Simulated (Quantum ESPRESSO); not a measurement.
# Carriers in AlGa3Sb4 (ordered alloy, x = 0.75, cubic ordering, run in its primitive cell, cell built by hand), part 4 of 7

Wanted: the gap, valleys, effective masses and constant-relaxation-time transport of AlGa3Sb4 (ordered alloy, x = 0.75, cubic ordering, run in its primitive cell, cell built by hand).

Quantum ESPRESSO 7.5; DFT PBEsol, scalar-relativistic, plane waves, GBRV ultrasoft pseudopotentials.

So far, gap on the ground-state mesh (eV): step 2 (a first look on a coarse mesh) 0.345; step 3 (relaxation) 0.324. The relaxed cell has a = 6.110 Å (conventional setting).

The structure was built from a prototype and need not be the compound's stable phase.

## 5. Band mesh and path

Transport needs the bands over the whole zone. They are solved at fixed density on 8×8×8 points, with empty bands.

Input file nscf.in:

```
 &control
  verbosity = 'high'
    calculation='nscf',
    prefix='x',
    outdir='./tmp',
    pseudo_dir='./pseudo',
 /
 &system
  nbnd = 74
    ibrav=0,
    nat=8,
    ntyp=3,
    ecutwfc=45.0,
    ecutrho=270.0,
    occupations='fixed',
 /
 &electrons
  diago_full_acc = .true.
  diago_thr_init = 1.0d-9
    conv_thr=1.0d-12,
    mixing_beta=0.7,
    electron_maxstep=100,
 /
ATOMIC_SPECIES
 Ga     69.7230  Ga.upf
 Al     26.9815  Al.upf
 Sb    121.7600  Sb.upf
CELL_PARAMETERS angstrom
     6.109688207    0.000000000    0.000000000
     0.000000000    6.109688207    0.000000000
     0.000000000    0.000000000    6.109688207
ATOMIC_POSITIONS crystal
 Ga     0.000000000   0.000000000   0.500000000
 Ga     0.000000000   0.500000000   0.000000000
 Ga     0.500000000   0.000000000   0.000000000
 Al     0.500000000   0.500000000   0.500000000
 Sb     0.249330668   0.249330668   0.750669332
 Sb     0.249330668   0.750669332   0.249330668
 Sb     0.750669332   0.249330668   0.249330668
 Sb     0.750669332   0.750669332   0.750669332
K_POINTS automatic
 8 8 8 0 0 0
```

On the command line:

```bash
$ OMP_NUM_THREADS=1 mpirun -n 4 pw.x -nk 4 -in nscf.in > nscf.out
```

The log of the run:

```text
[banner, memory and clock lines left out]
Program PWSCF v.7.5

     Atomic positions and unit cell read from directory:
     ./tmp/x.save/

     Message from routine setup:
     using ibrav=0 with symmetry is DISCOURAGED, use correct ibrav instead

     G-vector sticks info

     bravais-lattice index     =            0
     lattice parameter (alat)  =      11.5456  a.u.
     unit-cell volume          =    1539.0536 (a.u.)^3
     number of atoms/cell      =            8
     number of atomic types    =            3
     number of electrons       =       120.00
     number of Kohn-Sham states=           74
     kinetic-energy cutoff     =      45.0000  Ry
     charge density cutoff     =     270.0000  Ry
     Exchange-correlation= SLA  PW   PSX  PSC
                           (   1   4  10   8   0   0   0)

     celldm(1)=  11.545637  celldm(2)=   0.000000  celldm(3)=   0.000000
     celldm(4)=   0.000000  celldm(5)=   0.000000  celldm(6)=   0.000000

     crystal axes: (cart. coord. in units of alat)
               a(1) = (   1.000000   0.000000   0.000000 )
               a(2) = (   0.000000   1.000000   0.000000 )
               a(3) = (   0.000000   0.000000   1.000000 )

     reciprocal axes: (cart. coord. in units 2 pi/alat)
               b(1) = (  1.000000  0.000000  0.000000 )
               b(2) = (  0.000000  1.000000  0.000000 )
               b(3) = (  0.000000  0.000000  1.000000 )

     PseudoPot. # 1 for Ga read from file:
     ./pseudo/Ga.upf
     Pseudo is Ultrasoft + core correction, Zval = 19.0
     Using radial grid of  871 points,  6 beta functions with:
                l(1) =   0
                l(2) =   0
                l(3) =   1
                l(4) =   1
                l(5) =   2
                l(6) =   2
     Q(r) pseudized with  8 coefficients,  rinner =    1.250   1.250   1.250
                                                       1.250   1.250

     PseudoPot. # 2 for Al read from file:
     ./pseudo/Al.upf
     Pseudo is Ultrasoft + core correction, Zval =  3.0
     Using radial grid of  893 points,  3 beta functions with:
                l(1) =   0
                l(2) =   1
                l(3) =   2
     Q(r) pseudized with  8 coefficients,  rinner =    0.900   0.900   0.900
                                                       0.900   0.900

     PseudoPot. # 3 for Sb read from file:
     ./pseudo/Sb.upf
     Pseudo is Ultrasoft + core correction, Zval = 15.0
     Using radial grid of  891 points,  6 beta functions with:
                l(1) =   0
                l(2) =   0
                l(3) =   1
                l(4) =   1
                l(5) =   2
                l(6) =   2
     Q(r) pseudized with  8 coefficients,  rinner =    1.350   1.350   1.350
                                                       1.350   1.350

     atomic species   valence    mass     pseudopotential
     Ga               19.00    69.72300     Ga( 1.00)
     Al                3.00    26.98150     Al( 1.00)
     Sb               15.00   121.76000     Sb( 1.00)

     24 Sym. Ops. (no inversion) found

   Cartesian axes

     site n.     atom                  positions (alat units)
         1        Ga     tau(   1) = (   0.0000000   0.0000000   0.5000000  )
         2        Ga     tau(   2) = (   0.0000000   0.5000000   0.0000000  )
         3        Ga     tau(   3) = (   0.5000000   0.0000000   0.0000000  )
         4        Al     tau(   4) = (   0.5000000   0.5000000   0.5000000  )
         5        Sb     tau(   5) = (   0.2493307   0.2493307   0.7506693  )
         6        Sb     tau(   6) = (   0.2493307   0.7506693   0.2493307  )
         7        Sb     tau(   7) = (   0.7506693   0.2493307   0.2493307  )
         8        Sb     tau(   8) = (   0.7506693   0.7506693   0.7506693  )

   Crystallographic axes

     site n.     atom                  positions (cryst. coord.)
         1        Ga     tau(   1) = (  0.0000000  0.0000000  0.5000000  )
         2        Ga     tau(   2) = (  0.0000000  0.5000000  0.0000000  )
         3        Ga     tau(   3) = (  0.5000000  0.0000000  0.0000000  )
         4        Al     tau(   4) = (  0.5000000  0.5000000  0.5000000  )
         5        Sb     tau(   5) = (  0.2493307  0.2493307  0.7506693  )
         6        Sb     tau(   6) = (  0.2493307  0.7506693  0.2493307  )
         7        Sb     tau(   7) = (  0.7506693  0.2493307  0.2493307  )
         8        Sb     tau(   8) = (  0.7506693  0.7506693  0.7506693  )

     number of k points=    35
                       cart. coord. in units 2pi/alat
        k(    1) = (   0.0000000   0.0000000   0.0000000), wk =   0.0039062
        k(    2) = (   0.0000000   0.0000000   0.1250000), wk =   0.0234375
        k(    3) = (   0.0000000   0.0000000   0.2500000), wk =   0.0234375
        k(    4) = (   0.0000000   0.0000000   0.3750000), wk =   0.0234375
        k(    5) = (   0.0000000   0.0000000  -0.5000000), wk =   0.0117188
        k(    6) = (   0.0000000   0.1250000   0.1250000), wk =   0.0468750
        [...]

                       cryst. coord.
        k(    1) = (   0.0000000   0.0000000   0.0000000), wk =   0.0039062
        k(    2) = (   0.0000000   0.0000000   0.1250000), wk =   0.0234375
        k(    3) = (   0.0000000   0.0000000   0.2500000), wk =   0.0234375
        k(    4) = (   0.0000000   0.0000000   0.3750000), wk =   0.0234375
        k(    5) = (   0.0000000   0.0000000  -0.5000000), wk =   0.0117188
        k(    6) = (   0.0000000   0.1250000   0.1250000), wk =   0.0468750
        [...]

     Dense  grid:   115313 G-vectors     FFT dimensions: (  64,  64,  64)

     Smooth grid:    62669 G-vectors     FFT dimensions: (  50,  50,  50)

     Dynamical RAM for                 wfc:       8.86 MB

     Dynamical RAM for     wfc (w. buffer):       8.86 MB

     Dynamical RAM for           str. fact:       5.28 MB

     Dynamical RAM for           local pot:       0.00 MB

     Dynamical RAM for          nlocal pot:      16.16 MB

     Dynamical RAM for                qrad:       3.96 MB

     Dynamical RAM for          rho,v,vnew:      11.28 MB

     Dynamical RAM for           G-vectors:       7.08 MB

     Dynamical RAM for          h,s,v(r/c):       1.00 MB

     Dynamical RAM for          <psi|beta>:       0.15 MB

     Dynamical RAM for                 psi:      17.72 MB

     Dynamical RAM for                hpsi:      17.72 MB

     Dynamical RAM for                spsi:      17.72 MB

     Dynamical RAM for      wfcinit/wfcrot:      17.84 MB

     Dynamical RAM for           addusdens:      84.90 MB

     Check: negative core charge=   -0.000004

     The potential is recalculated from file :
     ./tmp/x.save/charge-density

     Starting wfcs are   76 randomized atomic wfcs

     Band Structure Calculation
     Davidson diagonalization with overlap

     Computing kpt #:     1  of     9 on this pool

     Computing kpt #:     2  of     9 on this pool

     Computing kpt #:     3  of     9 on this pool

     Computing kpt #:     4  of     9 on this pool

     Computing kpt #:     5  of     9 on this pool

     Computing kpt #:     6  of     9 on this pool

     Computing kpt #:     7  of     9 on this pool

     Computing kpt #:     8  of     9 on this pool

     Computing kpt #:     9  of     9 on this pool

     ethr =  1.00E-09,  avg # of iterations = 37.4

     End of band structure calculation

          k = 0.0000 0.0000 0.0000 (  7809 PWs)   bands (ev):

   -86.6089 -86.6089 -86.6089 -86.6085 -86.6085 -86.6085 -86.6077 -86.6077
   -86.6077 -20.8876 -20.8876 -20.8831 -20.8831 -20.8831 -20.8786 -20.8786
   -20.8786 -20.8709 -20.8632 -20.8632 -20.8632 -20.8563 -20.8563 -20.8563
   -20.8551 -20.8551 -20.8517 -20.8517 -20.8517  -7.2113  -7.2113  -7.2113
    -7.1690  -7.1690  -7.1690  -7.1515  -7.1515  -7.1515  -7.1398  -7.1355
    -7.1355  -7.1253  -7.1253  -7.1249  -3.6615  -1.2939  -1.2939  -1.2939
     0.9455   0.9455   1.6900   5.2030   5.2030   5.2030   5.2073   5.2073
     5.2073   7.7061   7.7061   7.7061   8.0300   8.5232   8.5232   8.8690
     8.8690   8.8690   9.1584  10.5717  10.5717  10.5717  13.5416  16.1485
    16.1485  16.4416

          k = 0.0000 0.0000 0.1250 (  7881 PWs)   bands (ev):

   -86.6090 -86.6090 -86.6090 -86.6088 -86.6087 -86.6087 -86.6079 -86.6079
   -86.6079 -20.8875 -20.8873 -20.8833 -20.8830 -20.8830 -20.8790 -20.8788
   -20.8788 -20.8707 -20.8635 -20.8632 -20.8632 -20.8564 -20.8562 -20.8562
   -20.8552 -20.8551 -20.8518 -20.8518 -20.8518  -7.2106  -7.2106  -7.2104
    -7.1704  -7.1688  -7.1688  -7.1526  -7.1526  -7.1518  -7.1393  -7.1353
    -7.1350  -7.1257  -7.1253  -7.1252  -3.6087  -1.4966  -1.2879  -1.2879
     0.9651   1.1292   1.8018   5.0504   5.0674   5.1027   5.1027   5.2634
[...]
15.8952  15.9089

          k = 0.0000 0.0000 0.2500 (  7849 PWs)   bands (ev):

[...]
14.6690  14.7058

          k = 0.0000 0.0000 0.3750 (  7856 PWs)   bands (ev):

[...]
13.3581  13.5326

     [... levels at further points cut ...]
          k =-0.5000-0.5000-0.5000 (  7784 PWs)   bands (ev):

[...]
-86.6076 -20.8834 -20.8834 -20.8834 -20.8830 -20.8830 -20.8830 -20.8804
   -20.8804 -20.8671 -20.8651 -20.8651 -20.8651 -20.8553 -20.8553 -20.8543
   -20.8543 -20.8543 -20.8528 -20.8528 -20.8528  -7.2081  -7.1942  -7.1942
    -7.1942  -7.1670  -7.1670  -7.1670  -7.1644  -7.1644  -7.1291  -7.1291
    -7.1291  -7.1279  -7.1279  -7.1279  -2.1261  -2.1261  -2.1261  -1.8926
     1.3872   1.3872   1.3872   1.9608   6.5911   6.5911   6.5911   6.5971
     6.5971   6.6402   6.6402   6.6402   8.1116   8.1116   8.1116   8.9538
    11.2884  11.2884  11.4499  11.4499  11.4499  11.5288  11.5288  11.5288
    14.0839  14.0839

     highest occupied, lowest unoccupied level (ev):     7.7061    8.0300

     XML data file, pseudopotentials, collected wavefunctions
```

The job ended after 67 s (4 MPI ranks of Intel Xeon Platinum 8488C (Sapphire Rapids), shared host; peak memory 0.16 GiB).

Numbers from this step:

```yaml
gap_on_the_band_mesh: 0.324 eV
```

(Continued in part 5 of 7.)

[Launcher and loader lines and one remark on files are left out of these logs.]

[Logs are printed without paths, hosts, clocks, repeated set-up lines and the standing remarks that a program may print on its own settings, such as how far it seeks lower states.]

[Hosts, paths, dates, database ids (printed as entryN), source tags and the programs' standing remarks are cut or masked in the printed files.]
